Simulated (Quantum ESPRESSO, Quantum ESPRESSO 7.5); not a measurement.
## Hf(0001), 5 layers against a metal electrode: a series in the charge of the slab

Aim: how the results for Hf(0001), 5 layers against a metal electrode change with the charge of the slab.

Method: plane-wave DFT, PBE, GBRV ultrasoft pseudopotentials, in Quantum ESPRESSO 7.5.

**1. The starting structure**

The structure is hexagonal, space group P6_3/mmc (No. 194). The conventional cell has a = 3.200 Å, b = 3.200 Å, c = 5.062 Å, α = 90.00°, β = 90.00°, γ = 120.00°. Hf has 12 Hf at 3.13 to 3.20 Å nearest.

As a file:

```cif
data_structure
_symmetry_space_group_name_H-M 'P 1'
_symmetry_Int_Tables_number 1
_cell_length_a 3.2000
_cell_length_b 3.2000
_cell_length_c 5.0624
_cell_angle_alpha 90.000
_cell_angle_beta 90.000
_cell_angle_gamma 120.000
_cell_volume 44.89
loop_
_atom_site_label
_atom_site_type_symbol
_atom_site_fract_x
_atom_site_fract_y
_atom_site_fract_z
_atom_site_occupancy
Hf1 Hf 0.33333 0.66667 0.25000 1
Hf2 Hf 0.66667 0.33333 0.75000 1
```

Set-up: The slab is relaxed neutral, then held. ESM with bc3: vacuum below and a metal electrode about 6 Å above the top atoms. Cold smearing of 0.02 Ry. Charges are set per cell from the starting area. The slabs take the lattice constants of the bulk relaxed by the same program.

Members 2, 3, 4.5, 6, 7 and 8 took the same steps and show in the table alone.

**2. Relaxing cell and ions of the reference**

The bulk crystal is relaxed in cell and atoms; the members are built on its lattice constants.

The input, ref.vc.in:

```
&control
  prefix = 'ref.vc'
  outdir = './out'
  pseudo_dir = './pseudo'
  nstep = 40
  forc_conv_thr = 0.0003
  calculation = 'vc-relax'
/
&system
  ibrav = 0
  nat = 2
  ntyp = 1
  ecutwfc = 50
  ecutrho = 250
  occupations = 'smearing'
  smearing = 'mv'
  degauss = 0.02
/
&electrons
  conv_thr = 1e-09
  mixing_beta = 0.4
  electron_maxstep = 120
/
&ions
/
&cell
  press_conv_thr = 0.3
/
ATOMIC_SPECIES
  Hf  178.4900  hf_pbe_v1.uspp.F.UPF
CELL_PARAMETERS angstrom
  3.20000000000000 0.00000000000000 0.00000000000000
  -1.60000000000000 2.77128129211020 0.00000000000000
  0.00000000000000 0.00000000000000 5.06240000000000
ATOMIC_POSITIONS crystal
  Hf  0.333333333333 0.666666666667 0.250000000000
  Hf  0.666666666667 0.333333333333 0.750000000000
K_POINTS automatic
  15 15 8 0 0 0
```

The run is started by

```console
> OMP_NUM_THREADS=1 mpirun -n 4 pw.x -nk 4 -in ref.vc.in > ref.vc.out
```

The program printed:

```text
Program PWSCF v.7.5 starts
[citation notice left out]

     Parallel version (MPI & OpenMP), running on       4 processor cores
     Number of MPI processes:                 4
     Threads/MPI process:                     1

     MPI processes distributed on     1 nodes
[...]
Current dimensions of program PWSCF are:
     Max number of different atomic species (ntypx) = 10
     Max number of k-points (npk) =  40000
     Max angular momentum in pseudopotentials (lmaxx) =  4
     Message from routine setup:
     using ibrav=0 with symmetry is DISCOURAGED, use correct ibrav instead

     K-points division:     npool     =       4
     Subspace diagonalization in iterative solution of the eigenvalue problem:
     a serial algorithm will be used

     G-vector sticks info
     --------------------
     sticks:   dense  smooth     PW     G-vecs:    dense   smooth      PW
     Sum         637     499    151                20197    14449    2429

     Using Slab Decomposition

     bravais-lattice index     =            0
     lattice parameter (alat)  =       6.0471  a.u.
     unit-cell volume          =     302.9589 (a.u.)^3
     number of atoms/cell      =            2
     number of atomic types    =            1
     number of electrons       =        24.00
     number of Kohn-Sham states=           16
     kinetic-energy cutoff     =      50.0000  Ry
     charge density cutoff     =     250.0000  Ry
     scf convergence threshold =      1.0E-09
     mixing beta               =       0.4000
     number of iterations used =            8  plain     mixing
     energy convergence thresh.=      1.0E-04
     force convergence thresh. =      3.0E-04
     press convergence thresh. =      3.0E-01
     Exchange-correlation= SLA  PW   PBE  PBE
                           (   1   4   3   4   0   0   0)
     nstep                     =           40

     celldm(1)=   6.047124  celldm(2)=   0.000000  celldm(3)=   0.000000
     celldm(4)=   0.000000  celldm(5)=   0.000000  celldm(6)=   0.000000

     crystal axes: (cart. coord. in units of alat)
               a(1) = (   1.000000   0.000000   0.000000 )
               a(2) = (  -0.500000   0.866025   0.000000 )
               a(3) = (   0.000000   0.000000   1.582000 )

     reciprocal axes: (cart. coord. in units 2 pi/alat)
               b(1) = (  1.000000  0.577350 -0.000000 )
               b(2) = (  0.000000  1.154701  0.000000 )
               b(3) = (  0.000000 -0.000000  0.632111 )

     PseudoPot. # 1 for Hf read from file:
     ./pseudo/hf_pbe_v1.uspp.F.UPF
     Pseudo is Ultrasoft + core correction, Zval = 12.0
     Generated by new atomic code, or converted to UPF format
     Using radial grid of  921 points,  8 beta functions with:
                l(1) =   0
                l(2) =   0
                l(3) =   0
                l(4) =   1
                l(5) =   1
                l(6) =   2
                l(7) =   2
                l(8) =   3
     Q(r) pseudized with  6 coefficients,  rinner =    1.200   1.200   1.200
                                                       1.200   1.200   1.200
                                                       1.200

     atomic species   valence    mass     pseudopotential
     Hf               12.00   178.49000     Hf( 1.00)

     24 Sym. Ops., with inversion, found (12 have fractional translation)

   Cartesian axes

     site n.     atom                  positions (alat units)
         1        Hf     tau(   1) = (  -0.0000000   0.5773503   0.3955000  )
         2        Hf     tau(   2) = (   0.5000000   0.2886751   1.1865000  )

     number of k points=   135  Marzari-Vanderbilt smearing, width (Ry)=  0.0200

     Number of k-points >= 100: set verbosity='high' to print them.

     Dense  grid:    20197 G-vectors     FFT dimensions: (  32,  32,  50)

     Smooth grid:    14449 G-vectors     FFT dimensions: (  27,  27,  48)

     Estimated max dynamical RAM per process >      66.17 MB

     Estimated total dynamical RAM >     249.91 MB

     Check: negative core charge=   -0.000001

     Initial potential from superposition of free atoms

     starting charge      20.0000, renormalised to      24.0000

     negative rho (up, down):  2.622E-01 0.000E+00
     Starting wfcs are   26 randomized atomic wfcs

     total cpu time spent up to now is        1.7 secs

     per-process dynamical memory:    40.7 Mb

     Self-consistent Calculation

     iteration #  1     ecut=    50.00 Ry     beta= 0.40
     Davidson diagonalization with overlap
     ethr =  1.00E-02,  avg # of iterations =  2.0

     negative rho (up, down):  2.352E-01 0.000E+00

     total cpu time spent up to now is        2.8 secs

     total energy              =    -318.07409640 Ry
     estimated scf accuracy    <       4.64243101 Ry

     iteration #  2     ecut=    50.00 Ry     beta= 0.40
[...]
negative rho (up, down):  2.229E-01 0.000E+00

[...]
total energy              =    -317.74093872 Ry
     estimated scf accuracy    <       0.85278930 Ry

     iteration #  3     ecut=    50.00 Ry     beta= 0.40
[...]
negative rho (up, down):  2.280E-01 0.000E+00

[...]
total energy              =    -317.92710501 Ry
     estimated scf accuracy    <       0.00869894 Ry

     iteration #  4     ecut=    50.00 Ry     beta= 0.40
[...]
negative rho (up, down):  2.299E-01 0.000E+00

[...]
total energy              =    -317.92997214 Ry
     estimated scf accuracy    <       0.00131644 Ry

     iteration #  5     ecut=    50.00 Ry     beta= 0.40
[...]
negative rho (up, down):  2.295E-01 0.000E+00

[...]
total energy              =    -317.93005688 Ry
     estimated scf accuracy    <       0.00006277 Ry

     iteration #  6     ecut=    50.00 Ry     beta= 0.40
[...]
negative rho (up, down):  2.295E-01 0.000E+00

[...]
total energy              =    -317.93007850 Ry
     estimated scf accuracy    <       0.00003398 Ry

     iteration #  7     ecut=    50.00 Ry     beta= 0.40
[...]
negative rho (up, down):  2.295E-01 0.000E+00

[...]
total energy              =    -317.93008289 Ry
     estimated scf accuracy    <       0.00000089 Ry

     iteration #  8     ecut=    50.00 Ry     beta= 0.40
[...]
negative rho (up, down):  2.295E-01 0.000E+00

[...]
number of scf cycles    =   2
     number of bfgs steps    =   1

     enthalpy           old  =    -317.9300830732 Ry
     enthalpy           new  =    -317.9301262879 Ry

     CASE: enthalpy          _new < enthalpy          _old

     new trust radius        =       0.0040388697 bohr
     new conv_thr            =            1.0E-11 Ry

     new unit-cell volume =    305.07050 a.u.^3 (    45.20678 Ang^3 )
     density =     13.11262 g/cm^3

CELL_PARAMETERS (angstrom)
   3.208011733   0.000000000   0.000000000
  -1.604005866   2.778219656   0.000000000
  -0.000000000  -0.000000000   5.072254997

ATOMIC_POSITIONS (crystal)
Hf               0.3333333333        0.6666666667        0.2500000000
Hf               0.6666666667        0.3333333333        0.7500000000

[...]
NEW-OLD atomic charge density approx. for the potential
     New effective cutoffs (rho, wfc):  248.94   49.80

     Check: negative core charge=   -0.000002

     negative rho (up, down):  2.296E-01 0.000E+00

     total cpu time spent up to now is       21.1 secs

     per-process dynamical memory:    75.6 Mb

     Self-consistent Calculation

     iteration #  1     ecut=    50.00 Ry     beta= 0.40
     Davidson diagonalization with overlap
     ethr =  1.00E-06,  avg # of iterations =  2.0

     Threshold (ethr) on eigenvalues was too large:
     Diagonalizing with lowered threshold

     Davidson diagonalization with overlap
     ethr =  6.60E-09,  avg # of iterations =  3.0

     negative rho (up, down):  2.296E-01 0.000E+00

     total cpu time spent up to now is       23.4 secs

     total energy              =    -317.93013753 Ry
     estimated scf accuracy    <       0.00000125 Ry

[...]
iteration #  6     ecut=    50.00 Ry     beta= 0.40
[...]
negative rho (up, down):  2.296E-01 0.000E+00

[...]
End of self-consistent calculation

     Number of k-points >= 100: set verbosity='high' to print the bands.

     the Fermi energy is    14.5919 ev

!    total energy              =    -317.93013756 Ry
     estimated scf accuracy    <          1.9E-12 Ry
     smearing contrib. (-TS)   =      -0.00019458 Ry
     internal energy E=F+TS    =    -317.92994297 Ry

     The total energy is F=E-TS. E is the sum of the following terms:
     one-electron contribution =     -38.56810227 Ry
     hartree contribution      =      27.71573510 Ry
     xc contribution           =    -151.42462111 Ry
     ewald contribution        =    -155.65295469 Ry

     convergence has been achieved in   6 iterations

     negative rho (up, down):  2.296E-01 0.000E+00

     Forces acting on atoms (cartesian axes, Ry/au):

     atom    1 type  1   force =     0.00000000   -0.00000000   -0.00000000
     atom    2 type  1   force =    -0.00000000    0.00000000    0.00000000

     Total force =     0.000000     Total SCF correction =     0.000000

     Computing stress (Cartesian axis) and pressure

     negative rho (up, down):  2.296E-01 0.000E+00
          total   stress  (Ry/bohr**3)                   (kbar)     P=       -0.02
   0.00000170   0.00000000   0.00000000            0.25        0.00        0.00
   0.00000000   0.00000170   0.00000000            0.00        0.25        0.00
   0.00000000  -0.00000000  -0.00000376            0.00       -0.00       -0.55

     Energy error            =      1.1E-05 Ry
     Gradient error          =      2.2E-27 Ry/Bohr
     Cell gradient error     =      5.5E-01 kbar

     number of scf cycles    =   3
     number of bfgs steps    =   2

     enthalpy           old  =    -317.9301262879 Ry
     enthalpy           new  =    -317.9301375558 Ry

     CASE: enthalpy          _new < enthalpy          _old

     new trust radius        =       0.0002960980 bohr
     new conv_thr            =            1.0E-11 Ry

     new unit-cell volume =    305.07970 a.u.^3 (    45.20815 Ang^3 )
     density =     13.11222 g/cm^3

CELL_PARAMETERS (angstrom)
   3.208196118   0.000000000   0.000000000
  -1.604098059   2.778379338   0.000000000
  -0.000000000  -0.000000000   5.071825058

ATOMIC_POSITIONS (crystal)
Hf               0.3333333333        0.6666666667        0.2500000000
Hf               0.6666666667        0.3333333333        0.7500000000

[...]
NEW-OLD atomic charge density approx. for the potential
     New effective cutoffs (rho, wfc):  248.98   49.81

     Check: negative core charge=   -0.000002

     negative rho (up, down):  2.296E-01 0.000E+00

     total cpu time spent up to now is       29.9 secs

     per-process dynamical memory:    75.6 Mb

[...]
!    total energy              =    -317.93013769 Ry
[...]
Total force =     0.000000     Total SCF correction =     0.000000
[...]
number of bfgs steps    =   3
[...]
new trust radius        =       0.0003257404 bohr
[...]
!    total energy              =    -317.93013780 Ry
[...]
Total force =     0.000000     Total SCF correction =     0.000000
[...]
number of bfgs steps    =   4
[...]
new trust radius        =       0.0004886553 bohr
[...]
!    total energy              =    -317.93013789 Ry
[...]
Total force =     0.000000     Total SCF correction =     0.000000
[...]
Self-consistent Calculation

     iteration #  1     ecut=    50.00 Ry     beta= 0.40
     Davidson diagonalization with overlap
     c_bands:  1 eigenvalues not converged
     c_bands:  1 eigenvalues not converged
     ethr =  1.00E-06,  avg # of iterations = 10.7

     negative rho (up, down):  2.350E-01 0.000E+00

     total cpu time spent up to now is       49.4 secs

     total energy              =    -318.03525944 Ry
     estimated scf accuracy    <       4.75266023 Ry

[...]
iteration # 12     ecut=    50.00 Ry     beta= 0.40
[...]
negative rho (up, down):  2.296E-01 0.000E+00

[...]
End of self-consistent calculation

     Number of k-points >= 100: set verbosity='high' to print the bands.

     the Fermi energy is    14.5919 ev

!    total energy              =    -317.93013800 Ry
     estimated scf accuracy    <          1.9E-13 Ry
     smearing contrib. (-TS)   =      -0.00019595 Ry
     internal energy E=F+TS    =    -317.92994205 Ry

     The total energy is F=E-TS. E is the sum of the following terms:
     one-electron contribution =     -38.57015007 Ry
     hartree contribution      =      27.71645689 Ry
     xc contribution           =    -151.42457601 Ry
     ewald contribution        =    -155.65167286 Ry

     convergence has been achieved in  12 iterations

     negative rho (up, down):  2.296E-01 0.000E+00

     Forces acting on atoms (cartesian axes, Ry/au):

     atom    1 type  1   force =    -0.00000000   -0.00000000   -0.00000000
     atom    2 type  1   force =     0.00000000    0.00000000    0.00000000

     Total force =     0.000000     Total SCF correction =     0.000000

     Computing stress (Cartesian axis) and pressure

     negative rho (up, down):  2.296E-01 0.000E+00
          total   stress  (Ry/bohr**3)                   (kbar)     P=        0.02
   0.00000057   0.00000000  -0.00000000            0.08        0.00       -0.00
   0.00000000   0.00000057   0.00000000            0.00        0.08        0.00
  -0.00000000   0.00000000  -0.00000071           -0.00        0.00       -0.10

[...]
=------------------------------------------------------------------------------=
   JOB DONE.
=------------------------------------------------------------------------------=
[...]
```

Wall time 64 s (4 MPI ranks of Intel Xeon Platinum 8375C at 2.90GHz (Ice Lake), shared host); peak memory 0.45 GiB.

Step by step:

```csv
step,energy less that of the first step (eV),largest force (eV/Å),volume (Å³)
1,0.0000,0.0000,44.89
2,-0.0006,0.0000,45.07
3,-0.0007,0.0000,45.21
4,-0.0007,0.0000,45.21
5,-0.0007,0.0000,45.21
6,-0.0007,0.0000,45.21
7,-0.0007,0.0000,45.21
```

```csv
"conventional cell, symmetrised",before,after,change
a (Å),3.200,3.209,+0.3 %
b (Å),3.200,3.209,+0.3 %
c (Å),5.062,5.071,+0.2 %
volume (Å³/atom),22.45,22.60,+0.7 %
```

The relaxed structure:

```cif
data_structure
_symmetry_space_group_name_H-M 'P 1'
_symmetry_Int_Tables_number 1
_cell_length_a 3.2085
_cell_length_b 3.2085
_cell_length_c 5.0706
_cell_angle_alpha 90.000
_cell_angle_beta 90.000
_cell_angle_gamma 120.000
_cell_volume 45.21
loop_
_atom_site_label
_atom_site_type_symbol
_atom_site_fract_x
_atom_site_fract_y
_atom_site_fract_z
_atom_site_occupancy
Hf1 Hf 0.33333 0.66667 0.25000 1
Hf2 Hf 0.66667 0.33333 0.75000 1
```

 The last row is no step: it is a fresh SCF in the final cell with a new plane-wave basis, -0 meV from the row before.

Numbers from this step:

- free energy: -4325.6599 eV
- Fermi energy: 14.59 eV

[end of part 1 of 4]

[Logs are printed without paths, hosts, clocks, repeated set-up lines and the standing remarks that a program may print on its own settings, such as how far it seeks lower states.]

[Hosts, paths, dates, database ids (printed as entryN), source tags and the programs' standing remarks are cut or masked in the printed files.]

[Maps of the electrostatic potential energy from the unnamed code leave out the sawtooth potential of an applied field or a dipole correction, so their vacuum need not be flat; planar profiles and work functions include it.]
